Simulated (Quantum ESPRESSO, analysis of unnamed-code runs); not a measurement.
# SiC (F-43m):H_C (+1), modes by finite differences (Quantum ESPRESSO)

Aim: the highest vibrational modes at H_C in SiC (F-43m), charge +1, from forces under small displacements. Model: a cell of 54 host atoms with 1 C taken out and 1 H put in.

Program: Quantum ESPRESSO 7.5. Level of theory: Quantum ESPRESSO plane-wave DFT, PBE, GBRV 1.5 PBE potentials; relaxation and finite-displacement force constants of a defect supercell. Results are calculated unless marked as measured.

### Step 1. The structure

The cell holds 54 atoms: 27 Si, 26 C and 1 H. Cell: a = 9.288 Å, b = 9.288 Å, c = 9.288 Å, α = 60.0°, β = 60.0°, γ = 60.0°. It derives from SiC. Nearest the centre at fractional (0.417, 0.417, 0.417): H28 at 0.01 Å, Si33 at 1.87 Å, Si29 at 1.88 Å, Si27 at 1.89 Å, Si45 at 1.89 Å, C34 at 3.06 Å, C16 at 3.07 Å, C26 at 3.09 Å. The cell carries charge +1.

The host's cell was relaxed beforehand at this level; the supercell's shortest repeat is 9.3 Å, and it is sampled at the zone centre.

### Step 2. Relaxation

Harmonic modes want a structure without forces; the start is slightly displaced and has no symmetry.

pw.in reads:

```
&CONTROL
  calculation = 'relax'
  prefix = 'pwscf'
  outdir = './tmp'
  pseudo_dir = './pseudo'
  tprnfor = .true.
  disk_io = 'low'
  nstep = 90
  forc_conv_thr = 0.00047
  etot_conv_thr = 0.0001
/
&SYSTEM
  ibrav = 0
  nat = 54
  ntyp = 3
  ecutwfc = 45
  ecutrho = 360
  nbnd = 114
  occupations = 'smearing'
  smearing = 'fd'
  degauss = 0.00073499
  tot_charge = 1
  nosym = .true.
/
&ELECTRONS
  conv_thr = 5d-08
  electron_maxstep = 100
  mixing_beta = 0.5
/
&IONS
  ion_dynamics = 'bfgs'
/
ATOMIC_SPECIES
Si    28.0850 si_pbe_v1.uspp.F.UPF
C     12.0110 c_pbe_v1.2.uspp.F.UPF
H      1.0080 h_pbe_v1.4.uspp.F.UPF
CELL_PARAMETERS angstrom
   0.0000000000    6.5673021532    6.5673021532
   6.5673021532    0.0000000000    6.5673021532
   6.5673021532    6.5673021532    0.0000000000
ATOMIC_POSITIONS crystal
Si     0.0000266976   -0.0006528403    0.0006556500
C      0.0826986829    0.0817030205    0.0829294962
Si     0.0008997589   -0.0020239797    0.3354946836
C      0.0850089117    0.0824729002    0.4161099085
Si    -0.0012164060    0.0011495936    0.6657578437
C      0.0804815533    0.0851398993    0.7497815363
Si    -0.0014047435    0.3305314750   -0.0015406160
C      0.0824641511    0.4181554284    0.0813076134
Si    -0.0032666859    0.3308516320    0.3361730609
C      0.0840225444    0.4162362582    0.4158666774
Si     0.0000843536    0.3310140002    0.6654911041
C      0.0845463899    0.4136091663    0.7512100814
Si     0.0003806485    0.6649530498    0.0016393359
C      0.0836598919    0.7498191217    0.0832590796
Si     0.0030377993    0.6667324784    0.3304694416
C      0.0862179441    0.7473879990    0.4157449229
Si     0.0038876085    0.6645200920    0.6673480954
C      0.0854466380    0.7492038791    0.7480568936
Si     0.3342528605   -0.0010714556    0.0006402691
C      0.4167758585    0.0816808999    0.0865097888
Si     0.3327175807    0.0009064391    0.3328908715
C      0.4171368334    0.0824150465    0.4148733502
Si     0.3321032967   -0.0017929576    0.6705124396
C      0.4160375567    0.0794116710    0.7521066651
Si     0.3351867176    0.3343510252   -0.0020755918
C      0.4150847463    0.4174067439    0.0841678842
Si     0.3348701515    0.3308188879    0.3352763218
H      0.4172782180    0.4157792704    0.4168604439
Si     0.3322731898    0.3343671613    0.6651822330
C      0.4192508300    0.4155741855    0.7500793226
Si     0.3337360730    0.6654876503    0.0011238713
C      0.4161251845    0.7518739525    0.0838624826
Si     0.3332755118    0.6628685575    0.3341829869
C      0.4176156002    0.7469955932    0.4150222948
Si     0.3347596960    0.6633406125    0.6703674244
C      0.4181768311    0.7496158991    0.7489589870
Si     0.6674351771    0.0008359451   -0.0012388641
C      0.7481353476    0.0850171322    0.0828370258
Si     0.6657188661    0.0015412842    0.3318726458
C      0.7523100457    0.0814635276    0.4165768630
Si     0.6657542547    0.0006415020    0.6662291445
C      0.7514037484    0.0827583266    0.7460120684
Si     0.6680703014    0.3279415393    0.0005300555
C      0.7490598372    0.4193860786    0.0823423447
Si     0.6661885738    0.3366645356    0.3303012293
C      0.7479655706    0.4180754595    0.4185507948
Si     0.6669902029    0.3355190164    0.6641158406
C      0.7496555722    0.4151991715    0.7502275067
Si     0.6673580662    0.6688464674   -0.0036097786
C      0.7512942915    0.7487361424    0.0842452483
Si     0.6664468129    0.6656069286    0.3328070239
C      0.7492198307    0.7500951352    0.4165897104
Si     0.6692085624    0.6679027094    0.6622819002
C      0.7499479989    0.7508224689    0.7476444056
K_POINTS gamma
```

On the command line:

```console
> OMP_NUM_THREADS=1 mpirun -n 4 pw.x -in pw.in > pw.out
```

The program printed:

```text
[shortened: banners, details of potentials and solvers, and blank lines are left out]
     gamma-point specific algorithms are used
     bravais-lattice index     =            0
     lattice parameter (alat)  =      17.5510  a.u.
     unit-cell volume          =    3822.8529 (a.u.)^3
     number of atoms/cell      =           54
     number of atomic types    =            3
     number of electrons       =       212.00
     number of Kohn-Sham states=          114
     kinetic-energy cutoff     =      45.0000  Ry
     charge density cutoff     =     360.0000  Ry
     scf convergence threshold =      5.0E-08
     mixing beta               =       0.5000
     number of iterations used =            8  plain     mixing
     energy convergence thresh.=      1.0E-04
     force convergence thresh. =      4.7E-04
     Exchange-correlation=  SLA  PW   PBX  PBC
                           (   1   4   3   4   0   0   0)
     nstep                     =           90
     crystal axes: (cart. coord. in units of alat)
               a(1) = (   0.000000   0.707107   0.707107 )
               a(2) = (   0.707107   0.000000   0.707107 )
               a(3) = (   0.707107   0.707107   0.000000 )
     PseudoPot. # 1 for Si read from file:
     si_pbe_v1.uspp.F.UPF
     Pseudo is Ultrasoft + core correction, Zval =  4.0
[...]
PseudoPot. # 2 for C  read from file:
     c_pbe_v1.2.uspp.F.UPF
     Pseudo is Ultrasoft + core correction, Zval =  4.0
     PseudoPot. # 3 for H  read from file:
     h_pbe_v1.4.uspp.F.UPF
     Pseudo is Ultrasoft, Zval =  1.0
     atomic species   valence    mass     pseudopotential
     Si                4.00    28.08500     Si( 1.00)
     C                 4.00    12.01100     C ( 1.00)
     H                 1.00     1.00800     H ( 1.00)
     No symmetry found
     site n.     atom                  positions (alat units)
         1        Si     tau(   1) = (   0.0000020   0.0004825  -0.0004427  )
         2        C      tau(   2) = (   0.1164128   0.1171168   0.1162496  )
         3        Si     tau(   3) = (   0.2357994   0.2378668  -0.0007949  )
         4        C      tau(   4) = (   0.3525513   0.3543445   0.1184275  )
[...]
number of k points=     1  Fermi-Dirac smearing, width (Ry)=  0.0007
                       cart. coord. in units 2pi/alat
        k(    1) = (   0.0000000   0.0000000   0.0000000), wk =   2.0000000
     Dense  grid:   220112 G-vectors     FFT dimensions: ( 108, 108, 108)
     Smooth grid:    77959 G-vectors     FFT dimensions: (  75,  75,  75)
     starting charge     212.9808, renormalised to     212.0000
     Self-consistent Calculation
     iteration #  1     ecut=    45.00 Ry     beta= 0.50
     total energy              =    -556.00206090 Ry
     estimated scf accuracy    <      13.00870339 Ry
     iteration #  2     ecut=    45.00 Ry     beta= 0.50
     total energy              =    -558.76542243 Ry
     estimated scf accuracy    <       1.61348600 Ry
     iteration #  3     ecut=    45.00 Ry     beta= 0.50
     total energy              =    -559.08182857 Ry
     estimated scf accuracy    <       1.05817637 Ry
[...]
[... 726 further cycles ...]
[...]
estimated scf accuracy    <       0.00000006 Ry
     iteration #  5     ecut=    45.00 Ry     beta= 0.50
     total energy              =    -559.45106920 Ry
     estimated scf accuracy    <       0.00000001 Ry
     iteration #  6     ecut=    45.00 Ry     beta= 0.50
     total energy              =    -559.45106921 Ry
     estimated scf accuracy    <          5.7E-10 Ry
     iteration #  7     ecut=    45.00 Ry     beta= 0.50
     End of self-consistent calculation
          k = 0.0000 0.0000 0.0000 (  9790 PWs)   bands (ev):
    -6.0131  -4.1096  -4.0767  -4.0677  -3.9914  -3.9862  -3.9851  -3.9483
    -3.6929  -3.3594  -3.3361  -3.2837  -3.2825  -3.2748  -2.7976  -1.5656
    -1.5348  -1.4906  -1.4885  -1.4622  -1.4592  -1.4371  -1.4268  -1.3788
    -1.3670  -1.3604   0.9293   1.9546   2.2011   2.2080   2.2130   2.2140
[...]
the Fermi energy is     9.8599 ev
!    total energy              =    -559.45106921 Ry
     estimated scf accuracy    <          1.1E-10 Ry
     smearing contrib. (-TS)   =       0.00000000 Ry
     internal energy E=F+TS    =    -559.45106921 Ry
     The total energy is F=E-TS. E is the sum of the following terms:
     one-electron contribution =     133.87665916 Ry
     hartree contribution      =      67.84972654 Ry
     xc contribution           =    -215.29853829 Ry
     ewald contribution        =    -545.87891661 Ry
     convergence has been achieved in   7 iterations
     Forces acting on atoms (cartesian axes, Ry/au):
     atom    1 type  1   force =     0.00021993    0.00003104   -0.00013435
     atom    2 type  2   force =    -0.00023193   -0.00018200    0.00016916
     atom    3 type  1   force =     0.00033737   -0.00033257    0.00010856
     atom    4 type  2   force =    -0.00001952    0.00020436   -0.00002640
[...]
Total force =     0.003167     Total SCF correction =     0.000016
     Energy error            =      2.2E-05 Ry
     Gradient error          =      9.1E-04 Ry/Bohr
     number of scf cycles    =  81
     number of bfgs steps    =  80
     energy             old  =    -559.4510471303 Ry
     energy             new  =    -559.4510692059 Ry
     CASE: energy            _new < energy            _old
     new trust radius        =       0.0033529743 bohr
     new conv_thr            =       0.0000000005 Ry
ATOMIC_POSITIONS (crystal)
Si               0.0039236571        0.0030614437       -0.0046636372
C                0.0868027333        0.0859724788        0.0801192172
Si               0.0043505372        0.0034258431        0.3290188164
C                0.0867819555        0.0860264531        0.4129094313
[...]
Self-consistent Calculation
     iteration #  1     ecut=    45.00 Ry     beta= 0.50
     total energy              =    -559.45107970 Ry
     estimated scf accuracy    <       0.00000914 Ry
     iteration #  2     ecut=    45.00 Ry     beta= 0.50
     total energy              =    -559.45108091 Ry
     estimated scf accuracy    <       0.00000150 Ry
     iteration #  3     ecut=    45.00 Ry     beta= 0.50
     total energy              =    -559.45108125 Ry
     estimated scf accuracy    <       0.00000044 Ry
     iteration #  4     ecut=    45.00 Ry     beta= 0.50
     total energy              =    -559.45108133 Ry
     estimated scf accuracy    <       0.00000003 Ry
     iteration #  5     ecut=    45.00 Ry     beta= 0.50
     total energy              =    -559.45108133 Ry
     estimated scf accuracy    <          6.1E-09 Ry
     iteration #  6     ecut=    45.00 Ry     beta= 0.50
     End of self-consistent calculation
          k = 0.0000 0.0000 0.0000 (  9790 PWs)   bands (ev):
    -6.0131  -4.1094  -4.0769  -4.0680  -3.9914  -3.9866  -3.9842  -3.9485
    -3.6928  -3.3598  -3.3367  -3.2838  -3.2828  -3.2746  -2.7969  -1.5660
    -1.5349  -1.4904  -1.4891  -1.4615  -1.4586  -1.4376  -1.4271  -1.3783
    -1.3672  -1.3609   0.9293   1.9554   2.2011   2.2081   2.2135   2.2140
[...]
the Fermi energy is     9.8599 ev
!    total energy              =    -559.45108133 Ry
     estimated scf accuracy    <          5.0E-10 Ry
     smearing contrib. (-TS)   =       0.00000000 Ry
     internal energy E=F+TS    =    -559.45108133 Ry
     The total energy is F=E-TS. E is the sum of the following terms:
     one-electron contribution =     133.87416009 Ry
     hartree contribution      =      67.85088702 Ry
     xc contribution           =    -215.29872210 Ry
     ewald contribution        =    -545.87740634 Ry
     convergence has been achieved in   6 iterations
     Forces acting on atoms (cartesian axes, Ry/au):
     atom    1 type  1   force =     0.00014785    0.00006671   -0.00013244
     atom    2 type  2   force =    -0.00007472   -0.00008788    0.00016822
     atom    3 type  1   force =     0.00013688   -0.00033806    0.00027287
     atom    4 type  2   force =    -0.00020526   -0.00004822    0.00002243
[...]
Total force =     0.002199     Total SCF correction =     0.000036
     Energy error            =      1.2E-05 Ry
     Gradient error          =      4.7E-04 Ry/Bohr
     bfgs converged in  82 scf cycles and  81 bfgs steps
     (criteria: energy <  1.0E-04 Ry, force <  4.7E-04 Ry/Bohr)
     End of BFGS Geometry Optimization
     Final energy             =    -559.4510813321 Ry
Begin final coordinates
ATOMIC_POSITIONS (crystal)
Si               0.0039236571        0.0030614437       -0.0046636372
C                0.0868027333        0.0859724788        0.0801192172
Si               0.0043505372        0.0034258431        0.3290188164
C                0.0867819555        0.0860264531        0.4129094313
[...]
End final coordinates
   JOB DONE.
```

It took 20 min on 4 MPI ranks of Arm Neoverse V2, shared host; peak memory 1.3 GiB.

Relaxation path (22 of 82):

```
step  energy less that of the first step (eV)
   0                                   0.0000
   4                                  -1.1424
   8                                  -1.3623
  12                                  -1.4680
  15                                  -1.5232
  19                                  -1.5770
  23                                  -1.7434
  27                                  -2.0300
  31                                  -2.4115
  35                                  -2.6713
  39                                  -2.7086
  42                                  -2.7162
  46                                  -2.7288
  50                                  -2.7697
  54                                  -2.8522
  58                                  -2.9745
  62                                  -3.0499
  66                                  -3.0746
  69                                  -3.0794
  73                                  -3.0867
  77                                  -3.0935
  81                                  -3.0951
```

The atoms that moved most (Å):

```
atom      dx      dy      dz  length
 H28  -0.002  -0.004  -1.633   1.633
Si33   0.055  -0.046   0.096   0.120
Si27  -0.027  -0.047  -0.094   0.108
Si29   0.022   0.042  -0.097   0.108
Si45  -0.050   0.065   0.055   0.099
 C12   0.061  -0.029   0.041   0.079
 Si7   0.041   0.031   0.059   0.078
 C24  -0.006   0.046   0.058   0.074
```

First to last step the energy falls by 3.095 eV; the largest move, 1.63 Å, is that of H28.

### Step 3. Displaced atoms

Forces at +u and −u give one row of force constants by a central difference; the threshold is tighter, since small differences of forces are read.

8 atoms, the light atom and those nearest to it (Si11, C12, C22, Si23, C24, Si27, H28 and Si29) are moved by ±0.015 Å along x, y and z, one at a time: 48 runs. The first:

pw.in reads:

```
&CONTROL
  calculation = 'scf'
  prefix = 'pwscf'
  outdir = './tmp'
  pseudo_dir = './pseudo'
  tprnfor = .true.
  disk_io = 'low'
/
&SYSTEM
  ibrav = 0
  nat = 54
  ntyp = 3
  ecutwfc = 45
  ecutrho = 360
  nbnd = 114
  occupations = 'smearing'
  smearing = 'fd'
  degauss = 0.00073499
  tot_charge = 1
  nosym = .true.
/
&ELECTRONS
  conv_thr = 1d-09
  electron_maxstep = 100
  mixing_beta = 0.5
  startingpot = 'file'
  startingwfc = 'file'
/
ATOMIC_SPECIES
Si    28.0850 si_pbe_v1.uspp.F.UPF
C     12.0110 c_pbe_v1.2.uspp.F.UPF
H      1.0080 h_pbe_v1.4.uspp.F.UPF
CELL_PARAMETERS angstrom
   0.0000000000    6.5673021532    6.5673021532
   6.5673021532    0.0000000000    6.5673021532
   6.5673021532    6.5673021532    0.0000000000
ATOMIC_POSITIONS crystal
Si     0.0039236571    0.0030614437   -0.0046636372
C      0.0868027333    0.0859724788    0.0801192172
[... 24 atom lines left out ...]
Si     0.3262127663    0.3251827312    0.3367775306
H      0.2927835316    0.2915926018    0.5407879763
Si     0.3264170257    0.3254524745    0.6773770214
C      0.4188485675    0.4178795525    0.7451734100
[... 2 atom lines left out ...]
Si     0.3328888002    0.6779312706    0.3275190100
[... 11 atom lines left out ...]
Si     0.6791203093    0.3320663039    0.3272609675
[... 8 atom lines left out ...]
C      0.7528598447    0.7520829311    0.7474274253
K_POINTS gamma
```

The program printed:

```text
[shortened: banners, details of potentials and solvers, and blank lines are left out]
[banner, memory and clock lines left out]
     gamma-point specific algorithms are used
     bravais-lattice index     =            0
     lattice parameter (alat)  =      17.5510  a.u.
     unit-cell volume          =    3822.8529 (a.u.)^3
     number of atoms/cell      =           54
     number of atomic types    =            3
     number of electrons       =       212.00
     number of Kohn-Sham states=          114
     kinetic-energy cutoff     =      45.0000  Ry
     charge density cutoff     =     360.0000  Ry
     scf convergence threshold =      1.0E-09
     mixing beta               =       0.5000
     number of iterations used =            8  plain     mixing
     Exchange-correlation=  SLA  PW   PBX  PBC
                           (   1   4   3   4   0   0   0)
     crystal axes: (cart. coord. in units of alat)
               a(1) = (   0.000000   0.707107   0.707107 )
[...]
The initial density is read from file :
     ./tmp/pwscf.save/charge-density
     Self-consistent Calculation
     iteration #  1     ecut=    45.00 Ry     beta= 0.50
     total energy              =    -559.45009439 Ry
     estimated scf accuracy    <       0.00231940 Ry
     iteration #  2     ecut=    45.00 Ry     beta= 0.50
[...]
total energy              =    -559.45088255 Ry
     estimated scf accuracy    <          2.4E-09 Ry
     iteration #  9     ecut=    45.00 Ry     beta= 0.50
[...]
k = 0.0000 0.0000 0.0000 (  9790 PWs)   bands (ev):
    -6.0128  -4.1037  -4.0793  -4.0674  -3.9923  -3.9882  -3.9864  -3.9484
[...]
the Fermi energy is     9.8603 ev
!    total energy              =    -559.45088255 Ry
     estimated scf accuracy    <          5.9E-10 Ry
[...]
convergence has been achieved in   9 iterations
     Forces acting on atoms (cartesian axes, Ry/au):
     atom    1 type  1   force =    -0.00078773   -0.00005695    0.00007524
[...]
Total force =     0.016257     Total SCF correction =     0.000038
```

It took 15 s on 4 MPI ranks; peak memory 1.1 GiB.

Force on H28 when it is itself moved (eV/Å):

```
move       Fx       Fy       Fz
  −x   0.1170   0.0447   0.0033
  +x  -0.1294  -0.0633   0.0027
  −y   0.0478   0.1139   0.0031
  +y  -0.0602  -0.1325   0.0029
  −z  -0.0059  -0.0092   0.0305
  +z  -0.0065  -0.0094  -0.0233
```

The 48 runs took 12 min together.

### Step 4. The modes

The force constants among the moved atoms are symmetrised, corrected on the diagonal by the sum over all atoms, weighted by the masses and diagonalised.

Frequencies (cm⁻¹): 272, 335, 344, 357, 370, 401, 436, 444, 454, 459, 485, 512, 691, 695, 702, 737, 744, 749, 774, 782, 802, 845, 1140, 1802.

The highest, neighbours within 1.3 cm⁻¹ together:

```
mode (cm⁻¹)  modes  mostly on  share
       1802      1        H28   0.98
       1140      1        H28   0.93
        845      1  3 C atoms   0.62
        802      1  3 C atoms   0.78
        782      1  3 C atoms   0.86
        774      1  3 C atoms   0.85
        749      1  3 C atoms   0.85
        744      1  2 C atoms   0.79
```

With one mass changed (modes that lie mostly on that atom and can be followed):

```
atom  new mass (u)  mode (cm⁻¹)  with the new mass (cm⁻¹)  old over new
 H28         2.014         1802                      1290         1.397
 H28         2.014         1140                       860         1.325
```

### Step 5. Outcome

| Item | Value |
| --- | --- |
| atoms displaced | 8 |
| highest modes | 1802, 1140, 845, 802 cm⁻¹ |
| highest mode lies on | H28, share 0.98 |

The highest mode lies at 1802 cm⁻¹, with a share of 0.98 on H28. In the relaxed cell the nearest neighbours of H28 are Si29 at 1.64 Å, Si27 at 1.64 Å and Si23 at 2.23 Å. A mass of 2.01 u on H28 moves the 1802 cm⁻¹ mode to 1290 cm⁻¹, a ratio of 1.397 against 1.414 for the atom alone on a fixed wall. The host's spectrum isn't part of this session; modes inside it are discrete here only because the other atoms are held. The runs told in this session's steps took 32 min of wall time together, on 4 MPI ranks. Limits: harmonic modes at zero temperature, one cell at the zone centre, and PBE's own bond lengths, which move frequencies by a few per cent; hydrogen in a bridge or a short hydrogen bond is strongly anharmonic, and modes on the outer displaced atoms depend on the cut.

[Logs are printed without paths, hosts, clocks, repeated set-up lines and the standing remarks that a program may print on its own settings, such as how far it seeks lower states.]

[Hosts, paths, dates, database ids (printed as entryN), source tags and the programs' standing remarks are cut or masked in the printed files.]
